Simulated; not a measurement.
## Ca3PbI8 (Pb on 25 % of the Ca sites, one arrangement): unfolded bands

Aim: the bands of Ca3PbI8 (Pb on 25 % of the Ca sites, one arrangement) unfolded onto the small cell's zone, to see what the second element does to them. Spin–orbit coupling is left out of the bands unless a step names it.

Calculated with an electronic-structure code; DFT, PBE, plane-wave PAW, default files, scalar-relativistic.

The structure was built from a prototype and need not be the compound's stable phase.

## Step 1: The starting structure

The structure is monoclinic, space group C2/m (No. 12). Conventional cell: a = 13.924 Å, b = 8.979 Å, c = 10.437 Å, α = 90.00°, β = 131.84°, γ = 90.00°. Nearest to I lie 3 Ca at 3.12 Å. Nearest to I lie 2 Ca at 3.12 Å and 1 Pb at 3.12 Å. I has 2 Ca at 3.12 Å and 1 Pb at 3.12 Å nearest. Nearest to Pb lie 6 I at 3.12 Å. Nearest to Ca lie 6 I at 3.12 Å. Nearest to Ca lie 6 I at 3.12 Å. It derives from CaI2. How the cell was made: substitutional alloy; site: Ca; solute: Pb; fraction 0.25; sites picked by the rule 'clustered', which a small cell need not show; lattice typed at the start. Farther neighbours and most contacts between anions are not listed.

## Step 2: Relaxing the atoms

Atoms near a foreign or missing neighbour move off the ideal sites, so they are relaxed first.

The input, input.yaml:

```yaml
crystal:
  lattice:
    - [-2.2446875, 3.8879127972, -6.962125]
    - [-2.2446875, 3.8879127972, 6.962125]
    - [8.97875, 0.0, 0.0]
  atoms:
    - { symbol: I, position: [0.7916666666, 0.5416666666, 0.3333333334] }
    - { symbol: I, position: [0.2916666666, 0.0416666666, 0.3333333334] }
    - { symbol: I, position: [0.7916666666, 0.5416666666, 0.8333333333] }
    - { symbol: I, position: [0.2916666666, 0.0416666666, 0.8333333333] }
    - { symbol: I, position: [0.2083333333, 0.4583333334, 0.1666666666] }
    - { symbol: I, position: [0.7083333333, 0.9583333334, 0.1666666666] }
    - { symbol: I, position: [0.2083333333, 0.4583333334, 0.6666666666] }
    - { symbol: I, position: [0.7083333333, 0.9583333334, 0.6666666666] }
    - { symbol: Pb, position: [0.0, 0.0, 0.0] }
    - { symbol: Ca, position: [0.5, 0.5, 0.0] }
    - { symbol: Ca, position: [0.0, 0.0, 0.5] }
    - { symbol: Ca, position: [0.5, 0.5, 0.5] }
kpoints:
  mp_grid: { grid: [4, 4, 4] }
scf:
  occupations: { method: fermi_dirac, width: 0.02 }
  n_extra_bands: 11
hamiltonian:
  xc: pbe
  pseudopotentials: { kind: paw }
output:
  forces: true
relax:
  f_tol: 0.04
  max_steps: 40
```

Launch:

```bash
dft run input.yaml --threads 4 --pin off --max-ram 12288MiB --backend cpu --events-out ev --progress --plain --runs-dir out
```

Numbers of over 12 decimals in the logs are rounded to 6 here.

The log of the run:

```text
scf.n_extra_bands = 11 over 90 filled bands (N_el = 180.0): the run solves 101 bands
Engine: dft, aarch64-unknown-linux-gnu
Pseudopotentials: kind: paw
Pseudopotential: I, paw, valence charge 17, recommended cutoff 420 eV (normal), I.paw
Pseudopotential: Pb, paw, valence charge 14, recommended cutoff 420 eV (normal), Pb.paw
Pseudopotential: Ca, paw, valence charge 10, recommended cutoff 420 eV (normal), Ca.paw
Functional definition: PBE
  parameter kappa = 0.804
  parameter beta = 0.066725
  exchange = pbe_x(kappa = kappa, mu = beta*pi^2/3)
  correlation = pbe_c(beta = beta)
Crystal: 12 atoms, lattice volume = 486.076 Å³
Basis set: ecut = 420 eV, 9441 PW (Γ), exchange–correlation on 120×120×128 points (8 copies of the dense FFT grid, shifted against one another)
Bands: 101, of which v1, the nominal top of the filled ones, is band 90 counted from 1 (89 counted from 0)
Symmetry: 4 space group operations
Space group: C2/m (ITA 12), of the structure as read, at distance tolerance 7.9e-5 Å
k-points: 24 of 64
Non-local potential: I, projectors of the file, l = 0: 2, l = 1: 2, l = 2: 2, l = 3: 2
Non-local potential: Pb, projectors of the file, l = 0: 2, l = 1: 2, l = 2: 2, l = 3: 2
Non-local potential: Ca, projectors of the file, l = 0: 3, l = 1: 2, l = 2: 2
PAW form: soft (Blöchl's): semilocal exchange-correlation on the pseudo side does not see the compensation charge
PAW one-centre angular grid: I, 590 points (default); XC on 64 Gauss nodes
PAW one-centre angular grid: Pb, 590 points (default); XC on 64 Gauss nodes
PAW one-centre angular grid: Ca, 110 points (default); XC on 64 Gauss nodes
Initial density: superposition of atomic densities (neutral atoms: chi_scale 0, normalization atom), corrected by the library's trained network
Initial wavefunctions: pseudopotential atomic-orbital guess
Functional: x = pbe(κ = 0.804, μ = 0.219515), c = pbe(β = 0.066725)
SCF iter   1: F=—  HF=-77476.795858 eV  |F-HF|=—  |Δ(HF+E_count)|=         —  Δρ=7.38e-4  dr2=7.07e-3  ethr=1.77e-3  ⟨swp⟩=12.3  Hψ=13271  notcnv=0
preconditioner: auto → Resta (q_TF=auto, 2.312 Å⁻¹)  ε∞=3.7  [insulator: Δε(μ)=3.234 eV  Ē_g=8.335 eV  σ=0.020 eV  W_gap=1.00  n_scr=94 (ndim 8)  ℏωp=13.7 eV  f_vac=0.126  D(μ)=0.00/eV (n_scr^D=0)  ε∞_Penn≈3.7]
SCF iter   2: F=—  HF=-77476.794298 eV  |F-HF|=—  |Δ(HF+E_count)|=   1.56e-3  Δρ=4.56e-4  dr2=1.45e-3  ethr=3.93e-6  ⟨swp⟩=3.0  Hψ=5555  notcnv=0  defer=95
SCF iter   3: F=—  HF=-77476.794380 eV  |F-HF|=—  |Δ(HF+E_count)|=   8.21e-5  Δρ=2.17e-4  dr2=3.40e-4  ethr=8.07e-7  ⟨swp⟩=3.0  Hψ=4417  notcnv=0  defer=95
SCF iter   4: F=—  HF=-77476.794548 eV  |F-HF|=—  |Δ(HF+E_count)|=   1.68e-4  Δρ=5.73e-5  dr2=4.12e-5  ethr=1.89e-7  ⟨swp⟩=2.0  Hψ=3108  notcnv=0  defer=95
iter 5 did not close the SCF: its close was put off for the readings that it lacked (scf_convergence_deferred on its scf_iter line)
SCF iter   5: F=-77476.794554 eV  HF=-77476.794555 eV  |F-HF|=9.89e-7  |Δ(HF+E_count)|=   7.85e-6  Δρ=1.99e-5  dr2=3.64e-6  ethr=2.29e-8  ⟨swp⟩=2.0  Hψ=2932  notcnv=0  defer=95
SCF iter   6: F=-77476.794556 eV  HF=-77476.794556 eV  |F-HF|=7.98e-8  |Δ(HF+E_count)|=   5.23e-7  Δρ=5.45e-6  dr2=1.61e-7  ethr=2.02e-9  ⟨swp⟩=2.0  Hψ=8762  notcnv=0
SCF 1 converged in 6 iterations: F = -77476.794556 eV  dr2 = 1.61e-7
  greatest PAW one-centre occupation: 0.999 electrons in one spin orbital (limit 2), on the I atom at site 5 (counted from 0), in its partial waves of l = 2
relax step   1: F+E_penalty+E_count = -77476.79455600 eV  Δ(F+E_penalty+E_count) = +0.000e0 eV  max|allowed force component| = 3.443e-1 eV/Å  Δτ_max = 0.0000 Å  (6 SCF iters, dr2 threshold 4.00e-5 eV, accepted)
Initial density: handed on by an earlier stage of this run
Initial wavefunctions: those handed on with the density
iter 1 solved again at ethr=3.50e-5 eV; its pass at ethr=3.10e-3 eV (dr2=6.30e-2 eV) is discarded
SCF iter   1: F=—  HF=-77476.911712 eV  |F-HF|=—  |Δ(HF+E_count)|=         —  Δρ=4.28e-3  dr2=7.26e-2  ethr=3.50e-5  ⟨swp⟩=2.7  Hψ=9580  notcnv=0  defer=134
preconditioner: auto → Resta (q_TF=auto, 2.312 Å⁻¹)  ε∞=3.8  [insulator: Δε(μ)=3.090 eV  Ē_g=8.170 eV  σ=0.020 eV  W_gap=1.00  n_scr=94 (ndim 8)  ℏωp=13.7 eV  f_vac=0.103  D(μ)=0.00/eV (n_scr^D=0)  ε∞_Penn≈3.8]
SCF iter   2: F=—  HF=-77476.897275 eV  |F-HF|=—  |Δ(HF+E_count)|=   1.44e-2  Δρ=2.27e-3  dr2=1.81e-2  ethr=3.50e-5  ⟨swp⟩=3.0  Hψ=3113  notcnv=0  defer=134
SCF iter   3: F=—  HF=-77476.893898 eV  |F-HF|=—  |Δ(HF+E_count)|=   3.38e-3  Δρ=3.53e-4  dr2=1.04e-3  ethr=1.01e-5  ⟨swp⟩=3.0  Hψ=3299  notcnv=0  defer=134
SCF iter   4: F=—  HF=-77476.894225 eV  |F-HF|=—  |Δ(HF+E_count)|=   3.27e-4  Δρ=1.15e-4  dr2=1.13e-4  ethr=5.77e-7  ⟨swp⟩=2.1  Hψ=3410  notcnv=0  defer=134
SCF iter   5: F=-77476.894282 eV  HF=-77476.894279 eV  |F-HF|=2.69e-6  |Δ(HF+E_count)|=   5.43e-5  Δρ=2.83e-5  dr2=6.44e-6  ethr=4.12e-9  ⟨swp⟩=3.0  Hψ=9074  notcnv=0
SCF 2 converged in 5 iterations: F = -77476.894282 eV  dr2 = 6.44e-6
  greatest PAW one-centre occupation: 0.999 electrons in one spin orbital (limit 2), on the I atom at site 7 (counted from 0), in its partial waves of l = 2
relax step   2: F+E_penalty+E_count = -77476.89428174 eV  Δ(F+E_penalty+E_count) = -9.973e-2 eV  max|allowed force component| = 2.038e-1 eV/Å  Δτ_max = 0.1566 Å  (5 SCF iters, dr2 threshold 7.41e-6 eV, accepted)
SCF iter   1: F=—  HF=-77476.932632 eV  |F-HF|=—  |Δ(HF+E_count)|=         —  Δρ=1.48e-3  dr2=7.45e-3  ethr=4.41e-5  ⟨swp⟩=6.7  Hψ=5506  notcnv=0  defer=134
preconditioner: auto → Resta (q_TF=auto, 2.312 Å⁻¹)  ε∞=3.8  [insulator: Δε(μ)=3.146 eV  Ē_g=8.219 eV  σ=0.020 eV  W_gap=1.00  n_scr=94 (ndim 8)  ℏωp=13.7 eV  f_vac=0.109  D(μ)=0.00/eV (n_scr^D=0)  ε∞_Penn≈3.8]
SCF iter   2: F=—  HF=-77476.931167 eV  |F-HF|=—  |Δ(HF+E_count)|=   1.47e-3  Δρ=7.97e-4  dr2=2.06e-3  ethr=4.14e-6  ⟨swp⟩=2.0  Hψ=3545  notcnv=0  defer=134
SCF iter   3: F=—  HF=-77476.931016 eV  |F-HF|=—  |Δ(HF+E_count)|=   1.52e-4  Δρ=8.93e-5  dr2=6.94e-5  ethr=1.15e-6  ⟨swp⟩=2.0  Hψ=3082  notcnv=0  defer=134
SCF iter   4: F=—  HF=-77476.931028 eV  |F-HF|=—  |Δ(HF+E_count)|=   1.20e-5  Δρ=2.97e-5  dr2=8.98e-6  ethr=3.86e-8  ⟨swp⟩=2.0  Hψ=3410  notcnv=0  defer=134
SCF iter   5: F=-77476.931032 eV  HF=-77476.931031 eV  |F-HF|=4.21e-7  |Δ(HF+E_count)|=   3.86e-6  Δρ=8.61e-6  dr2=5.97e-7  ethr=1.44e-9  ⟨swp⟩=5.0  Hψ=8135  notcnv=0
SCF 3 converged in 5 iterations: F = -77476.931032 eV  dr2 = 5.97e-7
relax step   3: F+E_penalty+E_count = -77476.93103185 eV  Δ(F+E_penalty+E_count) = -3.675e-2 eV  max|allowed force component| = 1.600e-2 eV/Å  Δτ_max = 0.0545 Å  (5 SCF iters, dr2 threshold 2.60e-6 eV, accepted)
iter 1 solved again at ethr=3.32e-10 eV; its pass at ethr=3.10e-3 eV (dr2=5.98e-7 eV) is discarded
SCF iter   1: F=—  HF=-77476.931032 eV  |F-HF|=—  |Δ(HF+E_count)|=         —  Δρ=8.61e-6  dr2=5.98e-7  ethr=3.32e-10  ⟨swp⟩=1.0  Hψ=5952  notcnv=0  defer=134
preconditioner: auto → Resta (q_TF=auto, 2.312 Å⁻¹)  ε∞=3.8  [insulator: Δε(μ)=3.153 eV  Ē_g=8.225 eV  σ=0.020 eV  W_gap=1.00  n_scr=94 (ndim 8)  ℏωp=13.7 eV  f_vac=0.109  D(μ)=0.00/eV (n_scr^D=0)  ε∞_Penn≈3.8]
SCF iter   2: F=—  HF=-77476.931032 eV  |F-HF|=—  |Δ(HF+E_count)|=   2.06e-8  Δρ=5.14e-6  dr2=2.50e-7  ethr=3.32e-10  ⟨swp⟩=2.0  Hψ=2886  notcnv=0  defer=134
SCF iter   3: F=-77476.931032 eV  HF=-77476.931032 eV  |F-HF|=3.79e-8  |Δ(HF+E_count)|=   3.08e-7  Δρ=1.72e-6  dr2=3.43e-8  ethr=5.56e-11  ⟨swp⟩=3.0  Hψ=8840  notcnv=0
SCF 4 converged in 3 iterations: F = -77476.931032 eV  dr2 = 3.43e-8
relax step   4: F+E_penalty+E_count = -77476.93103204 eV  Δ(F+E_penalty+E_count) = -1.942e-7 eV  max|allowed force component| = 1.598e-2 eV/Å  Δτ_max = 0.0000 Å  (3 SCF iters, accepted)
SCF converged after 3 iterations
Free energy (F): -77476.931032 eV
Harris-Foulkes:  -77476.931032 eV  (|F-HF|=3.79e-8)
Internal energy: -77476.931032 eV  (E = F + TS)
E sigma→0 (E₀):  -77476.931032 eV
Fermi energy:    6.126646 eV
--- Per-component energies (eV) ---
  E_band       = -3710.502274
  E_kinetic    = 2630.590710
  E_local      = -20643.877563  (includes V_loc(G=0)·N_el)
  E_nonlocal   = -183.507366
  E_hartree    = 10011.808512
  E_xc         = -1658.404181
  E_vxc        = -1676.210823  (∫ρ·V_xc dr)
  E_paw        = -51510.744012  (= ΣΔE_a)
  E_vpaw       = -3861.116394  (= ΣTr[D̂ρ^β])
  E_aug_tail   = -0.000074  (compensation charges beyond the density's cutoff)
  E_ewald      = -16122.797058
  E_smearing   = -0.000000  (= −TS)
  E_closure    = 0.000000  (closes the sum)
  Σ components = -77476.931032   (vs F -77476.931032, Δ=0.00e0)
--- Forces (eV/Å), atoms counted from 1 ---
  atom   1  I     -0.00134124    -0.00077437    -0.00572261
  atom   2  I     -0.00713391    -0.00411876     0.01597508
  atom   3  I      0.00102635     0.00574103     0.01091332
  atom   4  I      0.00548505    -0.00198167     0.01091332
  atom   5  I     -0.00102635    -0.00574103    -0.01091332
  atom   6  I     -0.00548505     0.00198167    -0.01091332
  atom   7  I      0.00134124     0.00077437     0.00572261
  atom   8  I      0.00713391     0.00411876    -0.01597508
  atom   9  Pb     0.00000000     0.00000000     0.00000000
  atom  10  Ca     0.00000000     0.00000000     0.00000000
  atom  11  Ca     0.00000000    -0.00000000     0.00000000
  atom  12  Ca    -0.00000000     0.00000000     0.00000000
  max |Σ_I F_I| component: 3.47e-18 eV/Å
--- Relaxed structure (4 steps of the walk, 4 accepted, 0 SCFs on fresh bases) ---
  F+E_penalty+E_count = -77476.93103204 eV   max|allowed force component| = 1.598e-2 eV/Å
  atoms:
    - { symbol: I, position: [0.793313, 0.540082, 0.333395] }
    - { symbol: I, position: [0.301491, 0.042017, 0.343508] }
    - { symbol: I, position: [0.786627, 0.526623, 0.828286] }
    - { symbol: I, position: [0.301663, 0.041660, 0.828286] }
    - { symbol: I, position: [0.213373, 0.473377, 0.171714] }
    - { symbol: I, position: [0.698337, 0.958340, 0.171714] }
    - { symbol: I, position: [0.206687, 0.459918, 0.666605] }
    - { symbol: I, position: [0.698509, 0.957983, 0.656492] }
    - { symbol: Pb, position: [1.2439303361196444e-17, 1.332742135250606e-19, -1.337835919910989e-19] }
    - { symbol: Ca, position: [0.5, 0.5, 0.0] }
    - { symbol: Ca, position: [1.2439303360885754e-17, 1.3327421321437112e-19, 0.5] }
    - { symbol: Ca, position: [0.500000, 0.500000, 0.5] }
```

Run time: 52 s. Hardware: 4 threads of Arm Neoverse V1, shared host; peak memory 1.8 GiB; 3.4 min of CPU time.

Step by step:

```csv
step,energy less that of the first step (eV),largest force component (eV/Å)
1,0.0000,0.3443
2,-0.0997,0.2038
3,-0.1365,0.0160
4,-0.1365,0.0160
```

The run keeps the 4 symmetry operations that it works with, so distortions that break them were not tested.

The atoms that moved most (Å):

```csv
atom,dx,dy,dz,length
I4,-0.068,0.039,-0.070,0.105
I6,0.068,-0.039,0.070,0.105
I3,0.000,-0.078,-0.070,0.105
I5,0.000,0.078,0.070,0.105
I2,0.069,0.040,-0.066,0.103
I8,-0.069,-0.040,0.066,0.103
I1,0.000,0.000,-0.022,0.023
I7,0.000,0.000,0.022,0.023
```

Numbers from this step:

- free energy: -77476.9310 eV
- Fermi energy: 6.127 eV
- gap by band count: 3.153 eV
- symmetry operations: 4

The relaxation ends 11 meV an atom lower, with a largest force component of 0.016 eV/Å.

(Part 1 of 2 ends here.)

[Logs are printed without paths, hosts, clocks, repeated set-up lines and the standing remarks that a program may print on its own settings, such as how far it seeks lower states.]

[Hosts, paths, dates, database ids (printed as entryN), source tags and the programs' standing remarks are cut or masked in the printed files.]

[Maps of the electrostatic potential energy from the program leave out the sawtooth potential of an applied field or a dipole correction, so their vacuum need not be flat; work functions include it.]
